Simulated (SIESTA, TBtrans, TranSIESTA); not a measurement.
# Transport through Nb chain with one bond drawn out by 2.0 Å, part 2 of 5

How does Nb chain with one bond drawn out by 2.0 Å carry current as the voltage rises? The current runs along the third cell vector; the first and last atoms are layers of the leads.

SIESTA 5.4.2, TranSIESTA 5.4.2 and TBtrans 5.4.2; PBEsol, numerical atomic orbitals (SZP), PseudoDojo norm-conserving files converted to PSML; Green functions with half-infinite leads (the session's first sound run).

So far. Step 2 (One principal layer of the lead): SIESTA lists orbital radii in bohr. The longest on the lead's atoms, 7.91 bohr, is 4.18 Å, so two such orbitals overlap up to 8.37 Å; the nearest atoms of layers two apart are 11.75 Å apart. The projectors of the pseudopotentials let the Hamiltonian reach a little farther than the overlap. Step 3 (Self-consistent junction, 0 V, case first run): The open region is not held to a fixed charge; it ends 0.021 electron over neutrality, which is small.

**4. T(E) at 0 V, case first run**

This step: PBEsol, numerical atomic orbitals (SZP), PseudoDojo norm-conserving files converted to PSML; open system by non-equilibrium Green functions (TBtrans 5.4.2).

T(E) comes from the Green function of the saved Hamiltonian with both leads attached, energy by energy.

Input file TBT.fdf:

```
TS.Voltage 0 eV
%block TBT.k
  1 0 0 0.0
  0 1 0 0.0
  0 0 1 0.0
%endblock TBT.k
%block TBT.Contour.line
  from -2.0125 eV to 2.0125 eV
  delta 0.025 eV
  method mid-rule
%endblock TBT.Contour.line
TBT.T.Bulk true
TBT.DOS.Gf true
TBT.T.Eig 3
TBT.Elecs.Eta 0.0001 eV
TBT.DOS.A true
TBT.Current.Orb true
%include DEV.fdf
```

Launch:

```
$ OMP_NUM_THREADS=1 mpirun -n 4 tbtrans TBT.fdf > main.tbt0.out
```

Log:

```text
[set-up: chosen lines alone; mixer, timer, moment and ruler lines and repeats of a warning are left out throughout]
                           *  WELCOME TO TBtrans  *
reinit: Reading from file TBT.fdf
reinit: System Label: DEV
tbt: Number of transport k-points = 1
tbt: Electronic temperature (reference)             =  300.0000 K
tbt: No applied bias
tbt:           >> Electrodes <<
tbt: >> Left
tbt:   Chemical shift                               =    0.000000 eV
tbt:   Electronic temperature                       =  300.000000 K
tbt:   Electrode self-energy imaginary Eta          =  0.1000E-03 eV
tbt: >> Right
tbt:   Chemical shift                               =    0.000000 eV
tbt:   Electronic temperature                       =  300.000000 K
tbt:   Electrode self-energy imaginary Eta          =  0.1000E-03 eV
ts:              >> TBtrans contour <<
 Left principal cell is perfect!
 Right principal cell is perfect!
Region (4): [A]-device
  [ 5 -- 8 ]
  [ 1 -- 4 ]
  [ 5 -- 7 ]
  [ 9 -- 12 ]
  [ 6 -- 8 ]
Region (3): [TRI] device region
tbt: [memory] sum of electrode and sparse: 528.750 kB
tbt: Estimated file size of DEV.TBT.nc: 1.338 MB
[...]
Currents (ensure entire Fermi function window):
Left -> Right, V [V] / I [A]:  0.00000     V /  0.00000     A
Left -> Right, V [V] / P [W]:  0.00000     V /  0.00000     W
```

Wall time 1.4 s (4 MPI ranks of Arm Neoverse V1, shared host); peak memory 0.18 GiB.

Numbers from this step:

| Quantity | Value |
| --- | --- |
| transmission at the Fermi level | 0.8455 |
| open channels of the lead | 5.997 |
| conductance | 0.8450 G₀ |
| thermopower | -0.9277 μV/K |

One spin. Transmission against energy, zero at the Fermi level:

energy (eV), transmission and a bar:
```
   -2.000       0.10 
   -1.900       0.12 #
   -1.800       0.14 #
   -1.700       0.17 ##
   -1.600       0.20 ###
   -1.500       0.25 #####
   -1.400       0.34 ########
   -1.300       0.41 ##########
   -1.200       0.47 ############
   -1.100       0.53 ##############
   -1.000       0.59 ################
   -0.900       0.64 ##################
   -0.800       0.68 ###################
   -0.700       0.72 #####################
   -0.600       0.74 ######################
   -0.500       0.77 ######################
   -0.400       0.79 #######################
   -0.300       0.80 #######################
   -0.200       0.82 ########################
   -0.100       0.83 ########################
    0.000       0.85 #########################
    0.100       0.85 #########################
    0.200       0.86 #########################
    0.300       0.87 ##########################
    0.400       0.88 ##########################
    0.500       0.89 ##########################
    0.600       0.90 ###########################
    0.700       0.91 ###########################
    0.800       0.92 ###########################
    0.900       0.94 ############################
    1.000       0.95 ############################
    1.100       0.96 #############################
    1.200       0.97 #############################
    1.300       0.98 #############################
    1.400       0.99 ##############################
    1.500       0.99 ##############################
    1.600       1.00 ##############################
    1.675       1.00 ##############################
    1.700       1.00 ##############################
    1.800       1.00 ##############################
    1.900       0.98 #############################
    2.000       0.97 #############################
```

Mulliken DOS an atom, one spin over height of the atomic layer and energy from the Fermi level.

Ten even steps from '0' (0.28 states/eV) to '9' (3.12 states/eV), each cell a mean:
```
0000
7117
6226
5225
3223
2222
1331
0440
0550
0770
2992
6996
3443
0220
0220
1221
2222
2222
2112
1111
1001
1001
```
Columns: height of the atomic layer (Å) from 10.6 to 19.6 (not evenly spaced); rows upwards: energy from the Fermi level (eV) from -2 to 2.

One spin. The open channels of the lead by energy, zero at the Fermi level:

| energy (eV) | open channels of the lead |
| --- | --- |
| -2.000 | 3.00 |
| -1.800 | 3.00 |
| -1.600 | 3.00 |
| -1.400 | 4.00 |
| -1.200 | 4.00 |
| -1.000 | 4.00 |
| -0.800 | 4.00 |
| -0.600 | 4.00 |
| -0.400 | 4.00 |
| -0.200 | 6.00 |
| 0.000 | 6.00 |
| 0.200 | 6.00 |
| 0.400 | 6.00 |
| 0.600 | 6.00 |
| 0.800 | 6.00 |
| 1.000 | 6.00 |
| 1.200 | 6.00 |
| 1.400 | 6.00 |
| 1.600 | 6.00 |
| 1.800 | 5.99 |
| 2.000 | 2.00 |

One spin; device region. Density of states, device against energy, zero at the Fermi level; read off at these points:

energy (eV), density of states, device (states/eV) and a bar from the least value:
```
    -2.00        2.4 ####
    -1.80        2.6 ####
    -1.60        2.6 #####
    -1.40        3.6 ########
    -1.20        4.0 #########
    -1.15        4.0 #########
    -1.00        3.9 #########
    -0.80        3.6 ########
    -0.60        3.2 ######
    -0.40        2.8 #####
    -0.20        9.1 #########################
    -0.08       10.8 ##############################
     0.00        9.9 ###########################
     0.20        6.1 ###############
     0.40        4.3 ##########
     0.60        3.8 ########
     0.80        3.9 #########
     1.00        4.3 ##########
     1.20        4.8 ###########
     1.40        5.5 #############
     1.60        6.3 ################
     1.72        6.6 #################
     1.80        6.3 ################
     2.00        1.2
```

The eigenchannel transmission by energy, zero at the Fermi level:

| energy (eV) | channel 1 | channel 2 | channel 3 |
| --- | --- | --- | --- |
| -2.000 | 0.0948 | 0.00103 | 0.00103 |
| -1.900 | 0.114 | 0.00135 | 0.00135 |
| -1.800 | 0.137 | 0.00173 | 0.00173 |
| -1.700 | 0.164 | 0.00216 | 0.00216 |
| -1.600 | 0.196 | 0.00266 | 0.00266 |
| -1.500 | 0.240 | 0.00321 | 0.00321 |
| -1.400 | 0.335 | 0.00382 | 0.00382 |
| -1.300 | 0.398 | 0.00448 | 0.00448 |
| -1.200 | 0.458 | 0.00518 | 0.00518 |
| -1.100 | 0.515 | 0.00591 | 0.00591 |
| -1.000 | 0.569 | 0.00666 | 0.00666 |
| -0.900 | 0.616 | 0.00742 | 0.00742 |
| -0.800 | 0.657 | 0.00818 | 0.00818 |
| -0.700 | 0.691 | 0.00892 | 0.00892 |
| -0.600 | 0.717 | 0.00965 | 0.00965 |
| -0.500 | 0.738 | 0.0104 | 0.0104 |
| -0.400 | 0.755 | 0.0110 | 0.0110 |
| -0.300 | 0.768 | 0.0117 | 0.0117 |
| -0.200 | 0.780 | 0.0123 | 0.0123 |
| -0.100 | 0.791 | 0.0129 | 0.0129 |
| 0.000 | 0.801 | 0.0135 | 0.0135 |
| 0.100 | 0.811 | 0.0141 | 0.0141 |
| 0.200 | 0.821 | 0.0147 | 0.0147 |
| 0.300 | 0.831 | 0.0152 | 0.0152 |
| 0.400 | 0.841 | 0.0158 | 0.0158 |
| 0.500 | 0.852 | 0.0164 | 0.0164 |
| 0.600 | 0.862 | 0.0171 | 0.0171 |
| 0.700 | 0.873 | 0.0177 | 0.0177 |
| 0.800 | 0.883 | 0.0184 | 0.0184 |
| 0.900 | 0.893 | 0.0192 | 0.0192 |
| 1.000 | 0.903 | 0.0199 | 0.0199 |
| 1.100 | 0.913 | 0.0207 | 0.0207 |
| 1.200 | 0.922 | 0.0215 | 0.0215 |
| 1.300 | 0.930 | 0.0223 | 0.0223 |
| 1.400 | 0.938 | 0.0228 | 0.0228 |
| 1.500 | 0.946 | 0.0230 | 0.0230 |
| 1.600 | 0.952 | 0.0225 | 0.0225 |
| 1.700 | 0.958 | 0.0205 | 0.0205 |
| 1.800 | 0.964 | 0.0155 | 0.0155 |
| 1.900 | 0.968 | 0.00411 | 0.00411 |
| 2.000 | 0.972 | 3.4e-4 | 3.3e-9 |

The conductance is 0.845 G0. The largest eigenchannels at the Fermi level pass 0.80, 0.014 and 0.014. By hand: With G0 = 2e²/h = 77.48 µS, G = 0.845 × 77.48 µS = 65.5 µS, a resistance of 15.3 kΩ. Mott's formula S = −(π²k²T/3e) d ln T/dE has the factor 7.33 µV/K × eV at 300 K; T(−0.05 eV) = 0.8397 and T(+0.05 eV) = 0.8501 give a slope of 0.123 per eV and S ≈ -0.904 µV/K, against -0.928 from the full integral.

(Part 2 of 5 ends here.)

[Logs are printed without paths, hosts, clocks, repeated set-up lines and the standing remarks that a program may print on its own settings, such as how far it seeks lower states.]

[Hosts, paths, dates, database ids (printed as entryN), source tags and the programs' standing remarks are cut or masked in the printed files.]

[The hand estimate by Mott's formula is printed only where it lies within 25 % of the full integral.]
